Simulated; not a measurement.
**Band gap of Ge2H (hydrogen-terminated (111) film, 4 layers) from density functionals to GW**

Aim: the gap of Ge2H (hydrogen-terminated (111) film, 4 layers) at several levels of theory on one structure, with the time that each takes.

Program: an electronic-structure code. Level of theory: density functionals, hybrids and G0W0, plane waves, PAW. Results are calculated unless marked as measured.

### Step 1. Set-up

The cell holds 6 atoms: 4 Ge and 2 H. Its edges and angles: a = 4.001 Å, b = 4.001 Å, c = 37.400 Å, α = 90.0°, β = 90.0°, γ = 120.0°. It derives from Ge. Vacuum lies along c.

The structure was relaxed with PBEsol (ions only). The runs that relaxed it are not among those shown. The Coulomb interaction is cut off across the vacuum.

### Step 2. PBEsol on the 6×6×1 mesh

The cheap functional maps the bands first; the places of the edges decide which points the dearer methods must see.

This step: DFT, PBEsol, plane waves, PAW; PAW set soft_1.

input.yaml reads:

```yaml
crystal:
  lattice:
    - [4.000810168, 0.0, 0.0]
    - [-2.000405084, 3.4648032412, 0.0]
    - [0.0, 0.0, 37.4]
  atoms:
    - { symbol: Ge, position: [0.3333333333, 0.6666666667, 0.4465588869] }
    - { symbol: Ge, position: [0.0, 0.0, 0.4674390571] }
    - { symbol: Ge, position: [0.0, 0.0, 0.5325609429] }
    - { symbol: Ge, position: [0.6666666667, 0.3333333333, 0.5534411131] }
    - { symbol: H, position: [0.3333333333, 0.6666666667, 0.405070777] }
    - { symbol: H, position: [0.6666666667, 0.3333333333, 0.594929223] }
  periodic: [true, true, false]
kpoints:
  mp_grid: { grid: [6, 6, 1] }
  band_path:
    path:
      - [0, 0, 0]
      - [0.5, 0, 0]
      - [0.3333333333333, 0.3333333333333, 0]
      - [0, 0, 0]
    npoints: 10
hamiltonian:
  xc: pbesol
  pseudopotentials: { kind: paw, paw: { folder: soft_1 }, xc_functional: pbe }
scf:
  occupations: { method: fermi_dirac, width: 0.02 }
  n_extra_bands: 6
output:
  eigenvalues: true
  forces: true
  stress: true
  write_density: true
  write_potential: true
  elf: true
  volumetric_format: npy
```

The run is started by

```bash
dft run input.yaml --threads 3 --pin off --max-ram 92160MiB --backend cuda --events-out ev --progress --plain --runs-dir out --devices 1 --max-vram 13GiB
```

Numbers of over 12 decimals in the logs are rounded to 6 here.

The log of the run:

```text
scf.n_extra_bands = 6 over 29 filled bands (N_el = 58.0): the run solves 35 bands
GPUs: using 1 of 1 available (devices: 1).
Engine: dft, x86_64-unknown-linux-gnu
Pseudopotentials: kind: paw
Pseudopotential: Ge, paw, valence charge 14, recommended cutoff 420 eV (normal), soft_1/Ge.paw
Pseudopotential: H, paw, valence charge 1, recommended cutoff 420 eV (normal), soft_1/H.paw
Functional definition: PBEsol
  exchange = pbesol_x
  correlation = pbesol_c
device memory: the entry about to start is reckoned to put 6.0 GiB on a device that reports 42.2 GiB free (of which the cap on the GPU budget leaves the run 13.0 GiB)
GPU FFT provider: cuFFT
GPU libraries: cuBLAS 13.8.2, cuFFT 12.4.0, cuSOLVER 12.3.4
Crystal: 6 atoms, lattice volume = 518.440 Å³
Basis set: ecut = 420 eV, 10229 PW (Γ), exchange–correlation on 54×54×500 points (8 copies of the dense FFT grid, shifted against one another)
Bands: 35, of which v1, the nominal top of the filled ones, is band 29 counted from 1 (28 counted from 0)
Symmetry: 12 space group operations
Space group: P-3m1 (ITA 164), of the structure as read, at distance tolerance 8.0e-5 Å
k-points: 7 of 36
Non-local potential: Ge, projectors of the file, l = 0: 2, l = 1: 2, l = 2: 3, l = 3: 1
Non-local potential: H, projectors of the file, l = 0: 2, l = 1: 1
PAW form: soft (Blöchl's): semilocal exchange-correlation on the pseudo side does not see the compensation charge
PAW frozen core: Ge, regenerated for the run's functional, and the local potential with it (the file was generated under x = pbe(κ = 0.804, μ = 0.219515), c = pbe(β = 0.066725))
PAW one-centre angular grid: Ge, 590 points (default); XC on 64 Gauss nodes
PAW one-centre angular grid: H, 110 points (default); XC on 64 Gauss nodes
Initial density: superposition of atomic densities (neutral atoms: chi_scale 0, normalization atom)
Initial wavefunctions: pseudopotential atomic-orbital guess
GPU buffer pool allocated for 182250 grid points (all kernels)
GPU transforms: local potential and band sums: pruned to the plane-wave sphere, on 27×27×250
Functional: x = pbesol(κ = 0.804, μ = 0.123457), c = pbesol(β = 0.046)
SCF iter   1: F=—  HF=-17045.284846 eV  |F-HF|=—  |Δ(HF+E_count)|=         —  Δρ=2.21e-2  dr2=2.15e0  ethr=3.10e-3  ⟨swp⟩=11.9  Hψ=1322  notcnv=0
preconditioner: auto → Resta (q_TF=auto, 1.894 Å⁻¹)  ε∞=1.3  [insulator: Δε(μ)=0.803 eV  Ē_g=21.935 eV  σ=0.020 eV  W_gap=1.00  n_scr=64 (ndim 8)  ℏωp=12.4 eV  f_vac=0.754  D(μ)=0.00/eV (n_scr^D=0)  ε∞_Penn≈1.3  vacuum switching on, ρ_ref=3.5e-2 e/Å³]
SCF iter   2: F=—  HF=-17044.795117 eV  |F-HF|=—  |Δ(HF+E_count)|=   4.90e-1  Δρ=9.69e-3  dr2=4.01e-1  ethr=3.10e-3  ⟨swp⟩=3.1  Hψ=384  notcnv=0  defer=11
SCF iter   3: F=—  HF=-17044.711727 eV  |F-HF|=—  |Δ(HF+E_count)|=   8.34e-2  Δρ=1.44e-3  dr2=3.57e-2  ethr=6.91e-4  ⟨swp⟩=4.4  Hψ=402  notcnv=0  defer=11
SCF iter   4: F=—  HF=-17044.704873 eV  |F-HF|=—  |Δ(HF+E_count)|=   6.85e-3  Δρ=7.73e-4  dr2=4.83e-3  ethr=6.16e-5  ⟨swp⟩=4.1  Hψ=405  notcnv=0  defer=11
SCF iter   5: F=—  HF=-17044.704324 eV  |F-HF|=—  |Δ(HF+E_count)|=   5.49e-4  Δρ=2.35e-4  dr2=1.59e-4  ethr=8.33e-6  ⟨swp⟩=3.0  Hψ=372  notcnv=0  defer=11
SCF iter   6: F=—  HF=-17044.704349 eV  |F-HF|=—  |Δ(HF+E_count)|=   2.54e-5  Δρ=4.35e-5  dr2=7.13e-6  ethr=2.74e-7  ⟨swp⟩=2.4  Hψ=434  notcnv=0  defer=11
SCF iter   7: F=—  HF=-17044.704429 eV  |F-HF|=—  |Δ(HF+E_count)|=   7.99e-5  Δρ=9.65e-6  dr2=3.58e-7  ethr=1.23e-8  ⟨swp⟩=3.1  Hψ=490  notcnv=0  defer=11
SCF iter   8: F=-17044.704429 eV  HF=-17044.704429 eV  |F-HF|=1.26e-9  |Δ(HF+E_count)|=   1.32e-7  Δρ=2.99e-6  dr2=4.26e-8  ethr=1.72e-10  ⟨swp⟩=24.7  Hψ=2751  notcnv=0
SCF 1 converged in 8 iterations: F = -17044.704429 eV  dr2 = 4.26e-8
[...]
device memory: the entry about to start is reckoned to put 4.1 GiB on a device that reports 50.2 GiB free (of which the cap on the GPU budget leaves the run 13.0 GiB)
NSCF: frozen V_eff on 31 k-points
WARN: The output density's exchange-correlation potential varies sharply where the density is thin. Do not read a vacuum level from v_tot or v_xc, or from such a field of the output density. On a cell that repeats whose density bears no net charge and no dipole along the vacuum's axis use v_es (v_loc + v_h of the components); under efield.dipole_correction with no amplitude use v_es + v_field, which holds any externa [...]
SCF converged after 8 iterations
Free energy (F): -17044.704429 eV
Harris-Foulkes:  -17044.704429 eV  (|F-HF|=1.26e-9)
Internal energy: -17044.704429 eV  (E = F + TS)
E sigma→0 (E₀):  -17044.704429 eV
Fermi energy:    -4.179676 eV
--- Per-component energies (eV) ---
  E_band       = -1329.047443
  E_kinetic    = 396.965151
  E_local      = -168907.800054  (includes V_loc(G=0)·N_el)
  E_nonlocal   = 881.568723
  E_hartree    = 83877.828160
  E_xc         = -300.381605
  E_vxc        = -281.517103  (∫ρ·V_xc dr)
  E_paw        = -7893.925964  (= ΣΔE_a)
  E_vpaw       = -1173.928029  (= ΣTr[D̂ρ^β])
  E_aug_tail   = -0.001730  (compensation charges beyond the density's cutoff)
  E_ewald      = 74897.371140
  E_core_change = 3.671751  (= ΣΔE_core)
  E_smearing   = -0.000000  (= −TS)
  E_closure    = 0.000000  (closes the sum)
  Σ components = -17044.704429   (vs F -17044.704429, Δ=0.00e0)
--- Forces (eV/Å), atoms counted from 1 ---
  atom   1  Ge     0.00000000    -0.00000000     0.00082660
  atom   2  Ge    -0.00000000     0.00000000     0.00823619
  atom   3  Ge    -0.00000000    -0.00000000    -0.00823619
  atom   4  Ge     0.00000000     0.00000000    -0.00082660
  atom   5  H      0.00000000     0.00000000    -0.00303679
  atom   6  H      0.00000000    -0.00000000     0.00303679
  max |Σ_I F_I| component: 1.82e-17 eV/Å
--- 2D stress c σ (N/m, compression-positive) ---
        0.192255       0.000000       0.000000
        0.000000       0.192255       0.000000
        0.000000       0.000000       0.000000
  P = ½ c Tr σ = 0.1923 N/m
--- Band table (eV; the first three rows and the last of 7) ---
  k-point 0: bands = [... 25 lower, -5.2810, -5.2810, -4.5421, -4.5421, -3.8312, -3.4837, -1.3400 (-1.3400°), -1.0520, ... 2 higher]
  k-point 1: bands = [... 25 lower, -6.6205, -6.1343, -5.8572, -5.0221, -2.4685, -2.4607, -1.2975 (-1.2975°), -0.7205 (-0.7205°), ... 2 higher]
  k-point 2: bands = [... 25 lower, -7.8785, -6.6173, -6.4704, -5.7405, -3.0474, -2.8085, -1.5373, -0.4945 (-0.4944°), ... 2 higher]
  k-point 6: bands = [... 25 lower, -8.6477, -7.6997, -7.6997, -6.7998, -1.4792, -1.4054, -1.4054, 1.0308, ... 2 higher]
  ° read free of the cell's end (the report's vacuum.weakly_bound_levels)
```

Run time: 18 s. Hardware: 1 × NVIDIA H100 80GB HBM3 (shared by 6 runs) with 3 threads of AMD EPYC 7R13 (Zen 3), shared host; peak memory 1.1 GiB; 17 s of CPU time.

This step gave:

| Property | Result |
| --- | --- |
| filled bands | 29 |
| gap | 0.7109 eV |
| valence top at | Γ |
| conduction bottom at | Γ |
| least direct gap | 0.7109 eV |
| cell height | 37.40 Å |
| thickness between outer atoms | 7.101 Å |
| ionisation potential (top face) | 4.542 eV |
| electron affinity (top face) | 3.831 eV |

The gap is direct, at Γ.

### Step 3. PBEsol+SOC on the 6×6×1 mesh

Spin-orbit coupling can split or shift the edges; a non-collinear run measures by how much.

This step: DFT, PBEsol with spin-orbit coupling, plane waves, PAW; PAW set soft_1.

Edit input.yaml of step 2 so:

```diff
@@ -16,14 +16,13 @@
   band_path:
-    path:
-      - [0, 0, 0]
-      - [0.5, 0, 0]
-      - [0.3333333333333, 0.3333333333333, 0]
-      - [0, 0, 0]
-    npoints: 10
+    path: [[0.0, 0.0, 0.0], [0.5, 0.0, 0.0], [0.3333333333, 0.3333333333, 0.0]]
+    npoints: 1
 hamiltonian:
   xc: pbesol
-  pseudopotentials: { kind: paw, paw: { folder: soft_1 }, xc_functional: pbe }
+  pseudopotentials: { kind: paw_fr, paw: { folder: soft_1 }, xc_functional: pbe }
 scf:
   occupations: { method: fermi_dirac, width: 0.02 }
-  n_extra_bands: 6
+  n_extra_bands: 12
+magnetization:
+  noncollinear: true
+  spin_orbit: true
 output:
@@ -32,5 +31 @@
   stress: true
-  write_density: true
-  write_potential: true
-  elf: true
-  volumetric_format: npy
```

The log of the run:

```text
[...]
GPUs: using 1 of 1 available (devices: 1).
[...]
non-collinear run that drives no moment, with spin-orbit: no starting moment large enough to seed its density (crystal.atoms[].spin), no starting occupations that ask for one, no magnetisation constraint and no magnetic field, so the semilocal B_xc is pinned to zero
[...]
GPU FFT provider: cuFFT
GPU libraries: cuBLAS 13.8.2, cuFFT 12.4.0, cuSOLVER 12.3.4
Crystal: 6 atoms, lattice volume = 518.440 Å³
Basis set: ecut = 420 eV, 10229 PW (Γ), exchange–correlation on 54×54×500 points (8 copies of the dense FFT grid, shifted against one another)
Bands: 70, of which v1, the nominal top of the filled ones, is band 58 counted from 1 (57 counted from 0)
Symmetry: 12 space group operations + 12 with time reversal
[...]
k-points: 7 of 36
[...]
atom   3  Ge     0.00000000    -0.00000000    -0.00842061
  atom   4  Ge     0.00000000     0.00000000    -0.00060360
  atom   5  H     -0.00000000     0.00000000    -0.00115844
  atom   6  H     -0.00000000    -0.00000000     0.00115844
  max |Σ_I F_I| component: 1.73e-18 eV/Å
--- 2D stress c σ (N/m, compression-positive) ---
        0.178846       0.000000       0.000000
        0.000000       0.178846       0.000000
        0.000000       0.000000       0.000000
  P = ½ c Tr σ = 0.1788 N/m
--- Band table (eV; the first three rows and the last of 7) ---
  k-point 0: bands = [... 54 lower, -4.6359, -4.6359, -4.4448, -4.4448, -3.8299, -3.8299, -3.4823, -3.4823, ... 8 higher]
  k-point 1: bands = [... 54 lower, -5.8550, -5.8550, -5.0191, -5.0191, -2.4687, -2.4687, -2.4611, -2.4611, ... 8 higher]
  k-point 2: bands = [... 54 lower, -6.4761, -6.4761, -5.7354, -5.7354, -3.0462, -3.0462, -2.8077, -2.8077, ... 8 higher]
  k-point 6: bands = [... 54 lower, -7.6938, -7.6938, -6.7993, -6.7993, -1.4829, -1.4829, -1.4044, -1.4044, ... 8 higher]
  ° read free of the cell's end (the report's vacuum.weakly_bound_levels)
[key lines of the parts left out:]
SCF converged after 9 iterations
Magnetization: |M| = 0.0000 μB,  M = (+0.0000, +0.0000, +0.0000) μB
Free energy (F): -17045.080944 eV
Fermi energy:    -4.137365 eV
```

Elapsed: 12 s, on 1 × NVIDIA H100 80GB HBM3 (shared by 6 runs) with 3 threads; peak memory 1.1 GiB.

This step gave:

- gap: 0.6148 eV
- valence top at: Γ
- conduction bottom at: Γ
- least direct gap: 0.6148 eV
- cell height: 37.40 Å
- thickness between outer atoms: 7.101 Å
- ionisation potential (top face): 4.445 eV
- electron affinity (top face): 3.830 eV

The gap stands −0.10 eV against PBEsol.

### Step 4. HSE06 on the 6×6×1 mesh

The screened hybrid is the usual rung above semilocal functionals: a quarter of exact exchange, cut off beyond a few ångström.

This step: DFT, HSE06, plane waves, PAW; PAW set soft_1.

input.yaml, the sections that differ from step 3:

```yaml
hamiltonian:
  xc: hse06
  pseudopotentials: { kind: paw, paw: { folder: soft_1 } }
scf:
  occupations: { method: fixed }
  n_extra_bands: 6
output:
  eigenvalues: true
# crystal, kpoints: as in step 3
# magnetization: removed
```

The log of the run:

```text
[...]
GPUs: using 1 of 1 available (devices: 1).
[...]
davidson cushion auto → on  (no smearing: the cushion is to keep the highest requested band from converging to the state above it; pin scf.eigensolver.cushion to override)
[...]
GPU FFT provider: cuFFT
GPU libraries: cuBLAS 13.8.2, cuFFT 12.4.0, cuSOLVER 12.3.4
Crystal: 6 atoms, lattice volume = 518.440 Å³
Basis set: ecut = 420 eV, 10229 PW (Γ)
[...]
k-point 0: bands = [... 25 lower, -5.7152, -5.7152, -4.9108, -4.9108, -3.4733, -3.0273, -1.0416, -0.6441, ... 2 higher]
  k-point 1: bands = [... 25 lower, -7.0890, -6.7088, -6.3328, -5.4223, -2.1322, -2.0445, -0.8858, -0.4057, ... 2 higher]
  k-point 2: bands = [... 25 lower, -8.6357, -7.1680, -7.0560, -6.2066, -2.7568, -2.4257, -1.1239, -0.1149, ... 2 higher]
  k-point 6: bands = [... 25 lower, -9.4201, -8.4352, -8.4352, -7.3541, -1.0265, -1.0265, -1.0096, 1.4797, ... 2 higher]
  the weakly bound empty levels are not read free of the cell's end (exact_exchange)
[key lines of the parts left out:]
Free energy (F): -17214.813705 eV
Fermi energy:    -4.910842 eV
```

Elapsed: 54 s, on 1 × NVIDIA H100 80GB HBM3 (shared by 6 runs) with 3 threads; peak memory 1.7 GiB.

Numbers from this step:

* gap: 1.438 eV
* valence top at: Γ
* conduction bottom at: Γ
* least direct gap: 1.438 eV
* ionisation potential (top face): 4.911 eV
* electron affinity (top face): 3.473 eV

The gap stands +0.73 eV against PBEsol.

### Step 5. G0W0@PBEsol, 6×6×1 mesh, 764 empty bands, screening to 75 eV, PAW set soft_1 files

G0W0 replaces the xc potential by the self-energy, built once from these orbitals. Only a window of levels is corrected, while the sums run over the empty bands that the input names. This step takes PAW set soft_1 files.

This step: G0W0 on PBEsol, plane waves, PAW; PAW set soft_1.

Edit input.yaml of step 4 so:

```diff
@@ -15,12 +15,13 @@
   mp_grid: { grid: [6, 6, 1] }
-  band_path:
-    path: [[0.0, 0.0, 0.0], [0.5, 0.0, 0.0], [0.3333333333, 0.3333333333, 0.0]]
-    npoints: 1
 hamiltonian:
-  xc: hse06
-  pseudopotentials: { kind: paw, paw: { folder: soft_1 } }
+  xc: pbesol
+  pseudopotentials: { kind: paw, paw: { folder: soft_1 }, xc_functional: pbe }
 scf:
   occupations: { method: fixed }
-  n_extra_bands: 6
-output:
-  eigenvalues: true
+  convergence: { dr2_threshold: 1.0e-10 }
+gw:
+  n_empty_bands: 764
+  ecut_chi: 75.0
+  qp_bands: [v2, c2]
+  qp_kpoints: band_edges
+  screening: { model: contour_deformation }
```

The log of the run:

```text
GPUs: using 1 of 1 available (devices: 1).
[...]
GPU FFT provider: cuFFT
GPU libraries: cuBLAS 13.8.2, cuFFT 12.4.0, cuSOLVER 12.3.4
Crystal: 6 atoms, lattice volume = 518.440 Å³
Basis set: ecut = 420 eV, 10229 PW (Γ)
Bands: 35, of which v1, the nominal top of the filled ones, is band 29 counted from 1 (28 counted from 0)
[... 1 set-up line as in the run before ...]
[...]
k-points: 7 of 36
[...]
2    28     -6.4705   -15.2572     1.7619   -12.9680  0.6983    -7.0192    -6.9978  root
[...]
3    28     -6.7357   -15.1359     1.8168   -12.7983  0.6959    -7.2775    -7.2565  root
     3    29     -6.0255   -15.1410     1.3611   -13.3769  0.7029    -6.4398    -6.4285  root
     3    30     -3.1638    -7.6666    -3.5146   -11.4611  0.7225    -2.8792    -2.8838  root
     3    31     -2.9949    -8.8446    -3.5078   -12.7727  0.7205    -2.5622    -2.5747  root
[key lines of the parts left out:]
SCF converged after 10 iterations
Free energy (F): -17044.704455 eV
Fermi energy:    -4.542166 eV
```

Run time: 61 s. Hardware: 1 × NVIDIA H100 80GB HBM3 (shared by 6 runs) with 3 threads; peak memory 3 GiB.

This step gave:

```
bands summed                                 : 793
plane waves in the screening matrix          : 755
G0W0 gap on the mesh                         : 1.515 eV
k of the valence top                         : 0, 0, 0
k of the conduction bottom                   : 0, 0, 0
starting gap on the mesh                     : 0.7109 eV
least direct G0W0 gap on the computed points : 1.515 eV
```

The gap on the mesh goes from 0.71 eV to 1.52 eV, a correction of +0.80 eV. Between the two edge states, bare exchange in place of the xc potential would open the gap by 4.85 eV, and correlation takes back 4.04 eV.

### Step 6. Gap and cost by level

Times are wall times on 1 × NVIDIA H100 80GB HBM3 (shared by 6 runs) with 3 threads of AMD EPYC 7R13 (Zen 3), shared host, good to a factor of about two. G0W0 rows are gaps on the mesh, lowered by the amount that the mesh misses the start's edges, a rough step that assumes the same correction there, and left as they are where G0W0 moved an edge. Each GW time includes its own self-consistent start, and the row with a band path holds that path's cost.

| level | mesh | empty bands, cutoff | gap (eV) | least direct gap (eV) | time |
| --- | --- | --- | --- | --- | --- |
| PBEsol | 6×6×1 | - | 0.71 | 0.71 | 18 s |
| PBEsol+SOC | 6×6×1 | - | 0.61 | 0.61 | 12 s |
| HSE06 | 6×6×1 | - | 1.44 | 1.44 | 54 s |
| G0W0@PBEsol | 6×6×1 | 764, 75 eV | 1.52 | - | 61 s |

### Step 7. Results

```json
{
 "PBEsol": "0.71 eV",
 "PBEsol+SOC": "0.61 eV",
 "HSE06": "1.44 eV",
 "G0W0@PBEsol": "1.52 eV (793 bands)",
 "how G0W0 is read": "gap on the mesh, lowered by the amount that the mesh misses the start's edges, a rough step that assumes the same correction there",
 "known limits": "not at the basis limit; coarse mesh for a sheet; no spin-orbit coupling"
}
```

In words: The lowest rung within 0.25 eV of G0W0@PBEsol is HSE06 (1.44 eV). Of the functionals, HSE06 lies nearest G0W0@PBEsol (−0.08 eV). Spin-orbit coupling changes the PBEsol gap by −0.10 eV; only rows marked SOC hold it. Bands and cutoff are finite, so the gap is not at the basis limit. The miss can reach some tenths of an eV and take either sign; the mesh is an error of its own. In a film the band edges may be surface states, so its gap need not approach the bulk's. At these cutoffs the gaps of films stand short of the band limit, often by tenths of an eV, while the trend with thickness is less touched. The mesh in the plane is coarse for a sheet; gap and any exciton binding can still move on denser ones.

[Paths, hosts, dates, memory and timing lines, banners, echoed tables and standing remarks are left out of the program output.]

[Logs are printed without paths, hosts, clocks, repeated set-up lines and the standing remarks that a program may print on its own settings, such as how far it seeks lower states.]

[Runs of the session that timed out or met a known fault of the program may be left out.]

[Cells called generated may have been cut or substituted from an entry of the Crystallography Open Database or the Materials Project.]

[Hosts, paths, dates, database ids (printed as entryN), source tags and the programs' standing remarks are cut or masked in the printed files.]
